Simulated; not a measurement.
# honeycomb BeO on Os(0001): work function and capacitance, part 3 of 5

Aim: how a film of honeycomb BeO changes the work function of Os(0001), and how thick it looks to a field.

Plane-wave DFT, PBEsol-D3(BJ), built-in PAW.

So far, work function, upper face (eV): step 2 (the bare metal) 5.51; step 3 (6 atoms, units 1) 4.99.

### Step 7. Relaxing in the field, 6 atoms, units 1, field 0.1 V/Å

This step: plane-wave DFT, PBEsol-D3(BJ), built-in PAW.

Now the atoms may follow the field. A weak field makes forces of meV/Å to tens of meV/Å, so the force tolerance is set well below the usual one.

input.yaml

```yaml
crystal:
  lattice:
    - [2.68, 0.0, 0.0]
    - [-1.34, 2.3209480821, 0.0]
    - [0.0, 0.0, 27.7056653321]
  atoms:
    - { symbol: Os, position: [0.3333333333, 0.6666666667, 0.3248433088] }
    - { symbol: Os, position: [0.0, 0.0, 0.4043176119] }
    - { symbol: Os, position: [0.3333333333, 0.6666666667, 0.4821146448] }
    - { symbol: Os, position: [0.0, 0.0, 0.5578886163] }
    - { symbol: O, position: [0.3333333333, 0.6666666667, 0.6806512363] }
    - { symbol: Be, position: [0.0, 0.0, 0.6797396654] }
kpoints:
  mp_grid: { grid: [18, 18, 1] }
hamiltonian:
  xc: pbesol
  dispersion: d3bj
scf:
  occupations: { method: fermi_dirac, width: 0.1 }
  convergence: { dr2_threshold: 1.0e-10 }
efield:
  axis: 3
  dipole_correction: true
  ramp_position: 0.9562
  ramp_width: 0.0748
  amplitude: 0.1
relax:
  f_tol: 0.001
  max_steps: 60
  constraints: [{ sites: [0, 1] }]
output:
  write_potential: true
  write_density: true
  volumetric_format: npy
```

Run with:

```console
$ dft run input.yaml --threads 4 --pin off --max-ram 12288MiB --backend cpu --events-out ev --progress --plain --runs-dir out
```

Numbers of over 12 decimals in the logs are rounded to 6 here.

Log:

```text
[...]
Crystal: 6 atoms, lattice volume = 172.333 Å³
Basis set: ecut = 420 eV, 3423 PW (Γ), exchange–correlation on 36×36×384 points (8 copies of the dense FFT grid, shifted against one another)
Bands: 44, of which v1, the nominal top of the filled ones, is band 36 counted from 1 (35 counted from 0)
Symmetry: 6 space group operations
[...]
k-points: 37 of 324 (time reversal used)
[...]
SCF iter   1: F=—  HF=-45660.583106 eV  |F-HF|=—  |Δ(HF+E_count)|=         —  Δρ=6.63e-2  dr2=1.03e1  ethr=3.10e-3  p=0.044 e·Å  D=4.63e-2 V/Å  ΔV_dip=-1.28 eV  dr2_dipole=3.70e-1  V_vac-E_F(+/−)=7.62/6.40 eV  ⟨swp⟩=9.8  Hψ=8051  notcnv=0
[...]
SCF iter  15: F=-45657.657991 eV  HF=-45657.657991 eV  |F-HF|=1.46e-11  |Δ(HF+E_count)|=  2.76e-10  Δρ=7.49e-8  dr2=2.79e-11  ethr=1.00e-12  p=0.061 e·Å  D=6.36e-2 V/Å  ΔV_dip=-1.76 eV  dr2_dipole=4.17e-12  V_vac-E_F(+/−)=5.65/4.92 eV  ⟨swp⟩=8.9  Hψ=9429  notcnv=0
SCF 1 converged in 15 iterations: F = -45657.657991 eV  dr2 = 2.79e-11
[...]
relax step   1: F+E_penalty+E_count = -45657.65799104 eV  Δ(F+E_penalty+E_count) = +0.000e0 eV  max|allowed force component| = 3.751e-2 eV/Å  Δτ_max = 0.0000 Å  (15 SCF iters, accepted)
[...]
SCF iter  10: F=-45657.657949 eV  HF=-45657.657949 eV  |F-HF|=2.11e-10  |Δ(HF+E_count)|=  9.82e-10  Δρ=7.62e-8  dr2=1.19e-11  ethr=1.00e-12  p=0.064 e·Å  D=6.74e-2 V/Å  ΔV_dip=-1.87 eV  dr2_dipole=1.09e-13  V_vac-E_F(+/−)=5.55/4.92 eV  ⟨swp⟩=8.2  Hψ=9092  notcnv=0
SCF 2 converged in 10 iterations: F = -45657.657949 eV  dr2 = 1.19e-11
relax step   2: F+E_penalty+E_count = -45657.65794870 eV  Δ(F+E_penalty+E_count) = +4.234e-5 eV  max|allowed force component| = 3.908e-2 eV/Å  Δτ_max = 0.0248 Å  (10 SCF iters, rejected (line search))
SCF iter   1: F=—  HF=-45657.658898 eV  |F-HF|=—  |Δ(HF+E_count)|=         —  Δρ=9.90e-4  dr2=2.99e-3  ethr=4.48e-5  p=0.064 e·Å  D=6.74e-2 V/Å  ΔV_dip=-1.87 eV  dr2_dipole=4.35e-5  V_vac-E_F(+/−)=5.55/4.92 eV  ⟨swp⟩=3.3  Hψ=3506  notcnv=0  defer=1
[...]
SCF iter   9: F=-45657.658080 eV  HF=-45657.658080 eV  |F-HF|=1.46e-11  |Δ(HF+E_count)|=   2.47e-9  Δρ=1.28e-7  dr2=3.19e-11  ethr=1.00e-12  p=0.062 e·Å  D=6.54e-2 V/Å  ΔV_dip=-1.81 eV  dr2_dipole=9.62e-13  V_vac-E_F(+/−)=5.60/4.92 eV  ⟨swp⟩=9.2  Hψ=9813  notcnv=0
SCF 3 converged in 9 iterations: F = -45657.658080 eV  dr2 = 3.19e-11
relax step   3: F+E_penalty+E_count = -45657.65807953 eV  Δ(F+E_penalty+E_count) = -8.849e-5 eV  max|allowed force component| = 1.540e-3 eV/Å  Δτ_max = 0.0086 Å  (9 SCF iters, accepted)
SCF iter   1: F=—  HF=-45657.657956 eV  |F-HF|=—  |Δ(HF+E_count)|=         —  Δρ=2.61e-5  dr2=4.54e-6  ethr=3.06e-8  p=0.062 e·Å  D=6.54e-2 V/Å  ΔV_dip=-1.81 eV  dr2_dipole=6.06e-7  V_vac-E_F(+/−)=5.60/4.92 eV  ⟨swp⟩=3.0  Hψ=3115  notcnv=0  defer=1
[...]
SCF iter   6: F=-45657.658080 eV  HF=-45657.658080 eV  |F-HF|=1.89e-10  |Δ(HF+E_count)|=   1.20e-9  Δρ=1.29e-7  dr2=6.32e-11  ethr=1.00e-12  p=0.062 e·Å  D=6.54e-2 V/Å  ΔV_dip=-1.81 eV  dr2_dipole=7.33e-12  V_vac-E_F(+/−)=5.60/4.92 eV  ⟨swp⟩=8.7  Hψ=9342  notcnv=0
SCF 4 converged in 6 iterations: F = -45657.658080 eV  dr2 = 6.32e-11
relax step   4: F+E_penalty+E_count = -45657.65807967 eV  Δ(F+E_penalty+E_count) = -1.409e-7 eV  max|allowed force component| = 7.602e-4 eV/Å  Δτ_max = 0.0003 Å  (6 SCF iters, accepted)
[...]
SCF converged after 6 iterations
Free energy (F): -45657.658080 eV
[...]
Internal energy: -45657.552127 eV  (E = F + TS)
E sigma→0 (E₀):  -45657.605104 eV
Entropy (-TS):   -0.105952 eV (-17.659 meV/atom)
Fermi energy:    5.847174 eV
Dipole field:    D = 0.065408 V/Å  (p = 0.062293 e·Å, saw-weighted, corrected)
Work function:   not extracted (applied field tilts the vacuum); planar V_es + V_field profile in the machine report
[...]
--- Forces (eV/Å), atoms counted from 1 ---
  atom   1  Os     0.00000000    -0.00000000     1.10733700
  atom   2  Os    -0.00000000     0.00000000    -1.10653550
  atom   3  Os    -0.00000000    -0.00000000    -0.00015051
  atom   4  Os     0.00000000     0.00000000    -0.00076022
  atom   5  O     -0.00000000    -0.00000000     0.00001228
  atom   6  Be     0.00000000    -0.00000000     0.00009854
  max |Σ_I F_I| component: 1.59e-6 eV/Å
--- Band table (eV; the first three rows and the last of 37) ---
  k-point 0: bands = [... 32 lower, 3.3676, 3.5713, 3.5713, 5.0975, 5.0975, 5.1916, 6.1344, 6.4054, ... 4 higher]
  k-point 1: bands = [... 32 lower, 3.4559, 3.5187, 3.6728, 4.8863, 5.0436, 5.1789, 5.6891, 6.3619, ... 4 higher]
  k-point 2: bands = [... 32 lower, 3.4724, 3.7258, 3.9649, 4.4329, 4.8572, 4.9532, 5.4128, 6.2551, ... 4 higher]
  k-point 36: bands = [... 32 lower, 3.9192, 4.2817, 5.0370, 6.7638, 6.7949, 6.8479, 7.5693, 7.6627, ... 4 higher]
--- Relaxed structure (4 steps of the walk, 3 accepted, 0 SCFs on fresh bases) ---
  F+E_penalty+E_count = -45657.65807967 eV   max|allowed force component| = 7.602e-4 eV/Å
  atoms:
    - { symbol: Os, position: [0.333333, 0.666667, 0.3248433088] }
    - { symbol: Os, position: [0.0, -2.7755575615628914e-17, 0.4043176119] }
    - { symbol: Os, position: [0.333333, 0.666667, 0.482109] }
    - { symbol: Os, position: [0, -2.7755575615628914e-17, 0.557878] }
    - { symbol: O, position: [0.333333, 0.666667, 0.680329] }
    - { symbol: Be, position: [-2.257181881697288e-19, -2.775557561562896e-17, 0.679569] }
```

Elapsed: 32 s, on 4 threads of Arm Neoverse V1, shared host; peak memory 0.58 GiB.

Step by step:

```csv
step,energy less that of the first step (eV),largest force component (eV/Å)
1,0.0000,0.0375
2,0.0000,0.0391
3,-0.0001,0.0015
4,-0.0001,0.0008
```

Relaxation step 2 was tried and not accepted.

Forces are held to the 6 operations that the run works with; a distortion that breaks them can't arise in this run.

Final coordinates:

```
Os O Be
1.0
     2.68000    0.00000    0.00000
    -1.34000    2.32095    0.00000
     0.00000    0.00000   27.70567
Os O Be
4 1 1
Direct
  0.33333 0.66667 0.32484
  0.00000 0.00000 0.40432
  0.33333 0.66667 0.48211
  0.00000 0.00000 0.55788
  0.33333 0.66667 0.68033
  0.00000 0.00000 0.67957
```

This step gave:

- energy at zero smearing: -45657.6051 eV
- dipole along the normal: 0.06229 e·Å

The relaxation took 4 steps and lowered the energy by 8.9e-5 eV; the largest force on the free atoms ends at 7.6e-4 eV/Å.

The dipole is 0.0623 e·Å.

### Step 8. Field on, atoms free, 6 atoms, units 1, field -0.1 V/Å

The opposite sign, again from the field-free geometry; the difference of the two cancels what relaxes without a field.

Edit input.yaml of step 7 so:

```diff
@@ -25,3 +25,3 @@
   ramp_width: 0.0748
-  amplitude: 0.1
+  amplitude: -0.1
 relax:
```

Log:

```text
[...]
Crystal: 6 atoms, lattice volume = 172.333 Å³
Basis set: ecut = 420 eV, 3423 PW (Γ), exchange–correlation on 36×36×384 points (8 copies of the dense FFT grid, shifted against one another)
Bands: 44, of which v1, the nominal top of the filled ones, is band 36 counted from 1 (35 counted from 0)
Symmetry: 6 space group operations
[...]
k-points: 37 of 324 (time reversal used)
[...]
SCF iter   1: F=—  HF=-45660.571169 eV  |F-HF|=—  |Δ(HF+E_count)|=         —  Δρ=6.62e-2  dr2=1.03e1  ethr=3.10e-3  p=-0.044 e·Å  D=-4.62e-2 V/Å  ΔV_dip=1.28 eV  dr2_dipole=3.61e-1  V_vac-E_F(+/−)=6.42/7.66 eV  ⟨swp⟩=9.9  Hψ=8093  notcnv=0
[...]
SCF iter  14: F=-45657.654108 eV  HF=-45657.654108 eV  |F-HF|=3.64e-11  |Δ(HF+E_count)|=   1.37e-9  Δρ=1.24e-7  dr2=3.59e-11  ethr=1.00e-12  p=-0.022 e·Å  D=-2.28e-2 V/Å  ΔV_dip=0.63 eV  dr2_dipole=7.93e-12  V_vac-E_F(+/−)=4.27/6.16 eV  ⟨swp⟩=8.6  Hψ=9445  notcnv=0
SCF 1 converged in 14 iterations: F = -45657.654108 eV  dr2 = 3.59e-11
[...]
relax step   1: F+E_penalty+E_count = -45657.65410814 eV  Δ(F+E_penalty+E_count) = +0.000e0 eV  max|allowed force component| = 3.562e-2 eV/Å  Δτ_max = 0.0000 Å  (14 SCF iters, accepted)
[...]
SCF iter  10: F=-45657.654071 eV  HF=-45657.654071 eV  |F-HF|=1.02e-10  |Δ(HF+E_count)|=  5.09e-11  Δρ=6.63e-8  dr2=9.55e-12  ethr=1.00e-12  p=-0.025 e·Å  D=-2.64e-2 V/Å  ΔV_dip=0.73 eV  dr2_dipole=3.25e-13  V_vac-E_F(+/−)=4.37/6.16 eV  ⟨swp⟩=8.1  Hψ=9006  notcnv=0
SCF 2 converged in 10 iterations: F = -45657.654071 eV  dr2 = 9.55e-12
relax step   2: F+E_penalty+E_count = -45657.65407070 eV  Δ(F+E_penalty+E_count) = +3.745e-5 eV  max|allowed force component| = 3.668e-2 eV/Å  Δτ_max = 0.0217 Å  (10 SCF iters, rejected (line search))
SCF iter   1: F=—  HF=-45657.654843 eV  |F-HF|=—  |Δ(HF+E_count)|=         —  Δρ=8.82e-4  dr2=2.42e-3  ethr=3.75e-5  p=-0.025 e·Å  D=-2.64e-2 V/Å  ΔV_dip=0.73 eV  dr2_dipole=2.14e-5  V_vac-E_F(+/−)=4.37/6.16 eV  ⟨swp⟩=3.2  Hψ=3479  notcnv=0  defer=1
[...]
SCF iter   9: F=-45657.654187 eV  HF=-45657.654187 eV  |F-HF|=1.53e-10  |Δ(HF+E_count)|=   1.20e-9  Δρ=1.09e-7  dr2=3.67e-11  ethr=1.00e-12  p=-0.023 e·Å  D=-2.45e-2 V/Å  ΔV_dip=0.68 eV  dr2_dipole=8.85e-13  V_vac-E_F(+/−)=4.32/6.16 eV  ⟨swp⟩=9.4  Hψ=9873  notcnv=0
SCF 3 converged in 9 iterations: F = -45657.654187 eV  dr2 = 3.67e-11
relax step   3: F+E_penalty+E_count = -45657.65418662 eV  Δ(F+E_penalty+E_count) = -7.848e-5 eV  max|allowed force component| = 3.921e-4 eV/Å  Δτ_max = 0.0072 Å  (9 SCF iters, accepted)
[...]
SCF converged after 9 iterations
Free energy (F): -45657.654187 eV
[...]
Internal energy: -45657.548332 eV  (E = F + TS)
E sigma→0 (E₀):  -45657.601259 eV
Entropy (-TS):   -0.105855 eV (-17.642 meV/atom)
Fermi energy:    5.871246 eV
Dipole field:    D = -0.024523 V/Å  (p = -0.023355 e·Å, saw-weighted, corrected)
Work function:   not extracted (applied field tilts the vacuum); planar V_es + V_field profile in the machine report
[...]
--- Forces (eV/Å), atoms counted from 1 ---
  atom   1  Os     0.00000000    -0.00000000     1.11019566
  atom   2  Os    -0.00000000     0.00000000    -1.11042264
  atom   3  Os     0.00000000    -0.00000000    -0.00015133
  atom   4  Os     0.00000000     0.00000000     0.00039212
  atom   5  O      0.00000000     0.00000000    -0.00016741
  atom   6  Be     0.00000000    -0.00000000     0.00015612
  max |Σ_I F_I| component: 2.51e-6 eV/Å
--- Band table (eV; the first three rows and the last of 37) ---
  k-point 0: bands = [... 32 lower, 3.3834, 3.5961, 3.5961, 5.1225, 5.1225, 5.2255, 6.1534, 6.4305, ... 4 higher]
  k-point 1: bands = [... 32 lower, 3.4811, 3.5419, 3.6976, 4.9135, 5.0686, 5.2127, 5.7046, 6.3869, ... 4 higher]
  k-point 2: bands = [... 32 lower, 3.4957, 3.7510, 3.9897, 4.4602, 4.8857, 4.9781, 5.4303, 6.2801, ... 4 higher]
  k-point 36: bands = [... 32 lower, 3.8763, 4.3065, 5.0617, 6.7923, 6.8176, 6.8726, 7.5937, 7.6882, ... 4 higher]
--- Relaxed structure (3 steps of the walk, 2 accepted, 0 SCFs on fresh bases) ---
  F+E_penalty+E_count = -45657.65418662 eV   max|allowed force component| = 3.921e-4 eV/Å
  atoms:
    - { symbol: Os, position: [0.333333, 0.666667, 0.3248433088] }
    - { symbol: Os, position: [0.0, -2.7755575615628914e-17, 0.4043176119] }
    - { symbol: Os, position: [0.333333, 0.666667, 0.482107] }
    - { symbol: Os, position: [0, -2.7755575615628914e-17, 0.557887] }
    - { symbol: O, position: [0.333333, 0.666667, 0.680912] }
    - { symbol: Be, position: [1.5011252737626345e-19, -2.775557561562894e-17, 0.679853] }
```

Elapsed: 27 s, on 4 threads; peak memory 0.57 GiB.

The steps of the relaxation:

```csv
step,energy less that of the first step (eV),largest force component (eV/Å)
1,0.0000,0.0356
2,0.0000,0.0367
3,-0.0001,0.0004
```

Relaxation step 2 was tried and not accepted.

Forces are held to the 6 operations that the run works with; a distortion that breaks them can't arise in this run.

Final coordinates:

```cif
data_structure
_symmetry_space_group_name_H-M 'P 1'
_symmetry_Int_Tables_number 1
_cell_length_a 2.6800
_cell_length_b 2.6800
_cell_length_c 27.7057
_cell_angle_alpha 90.000
_cell_angle_beta 90.000
_cell_angle_gamma 120.000
_cell_volume 172.33
loop_
_atom_site_label
_atom_site_type_symbol
_atom_site_fract_x
_atom_site_fract_y
_atom_site_fract_z
_atom_site_occupancy
Os1 Os 0.33333 0.66667 0.32484 1
Os2 Os 0.00000 0.00000 0.40432 1
Os3 Os 0.33333 0.66667 0.48211 1
Os4 Os 0.00000 0.00000 0.55789 1
O5 O 0.33333 0.66667 0.68091 1
Be6 Be 0.00000 0.00000 0.67985 1
```

Numbers from this step:

- energy at zero smearing: -45657.6013 eV
- dipole along the normal: -0.02336 e·Å

The relaxation took 3 steps and lowered the energy by 7.8e-5 eV; the largest force on the free atoms ends at 3.9e-4 eV/Å.

The dipole is -0.0234 e·Å.

### Step 9. Response with the atoms relaxed

This step: plane-wave DFT, PBEsol-D3(BJ), built-in PAW; a film on a metal in a field, atoms relaxed.

The two relaxed runs give the static response.

Numbers from this step:

* equivalent conductor thickness p/(ε₀AE): 12.46 Å
* distance between the outer atoms: 9.865 Å
* vacuum-equivalent thickness: -0.8723 Å
* film thickness: 3.408 Å

Local field over the applied field, running mean. From the potentials at -0.1 and 0.1 V/Å; running mean over 2.202 and then 2.9 Å. Local field over applied field against z:

z (Å), local field over applied field and a bar from the least value:
```
      4.5      0.986 ##############################
      5.0      0.966 #############################
      5.5      0.922 ############################
      6.0      0.845 ##########################
      6.5      0.733 #######################
      7.0      0.593 ###################
      7.5      0.440 ##############
      8.0      0.292 ##########
      8.5      0.170 #######
      9.0      0.083 ####
      9.5      0.031 ###
     10.0      0.007 ##
     10.5      0.001 ##
     11.0      0.000 ##
     11.5     -0.002 ##
     12.0     -0.005 ##
     12.5     -0.008 ##
     13.0     -0.009 ##
     13.5     -0.006 ##
     14.0     -0.003 ##
     14.5      0.005 ##
     15.0      0.020 ##
     15.5      0.025 ###
     16.0     -0.068 
     16.5     -0.065 
     17.0      0.081 ####
     17.5      0.129 ######
     18.0      0.223 ########
     18.5      0.389 #############
     19.0      0.488 ################
     19.5      0.495 ################
     20.0      0.504 ################
     20.5      0.623 ###################
     21.0      0.658 ####################
     21.5      0.698 ######################
     22.0      0.888 ###########################
     22.5      0.975 #############################
     23.0      0.993 ##############################
     23.5      0.998 ##############################
```

From the metal's top layer to the film's top atom it is 3.4 Å, gap included. Seen from far outside, the potential is that of a bare conductor whose surface lies 0.87 Å over the top atom: the vacuum-equivalent thickness, -0.87 Å.

[end of part 3 of 5]

[Logs are printed without paths, hosts, clocks, repeated set-up lines and the standing remarks that a program may print on its own settings, such as how far it seeks lower states.]

[Hosts, paths, dates, database ids (printed as entryN), source tags and the programs' standing remarks are cut or masked in the printed files.]

[Maps of the electrostatic potential energy from the program leave out the sawtooth potential of an applied field or a dipole correction, so their vacuum need not be flat; planar profiles and work functions include it.]
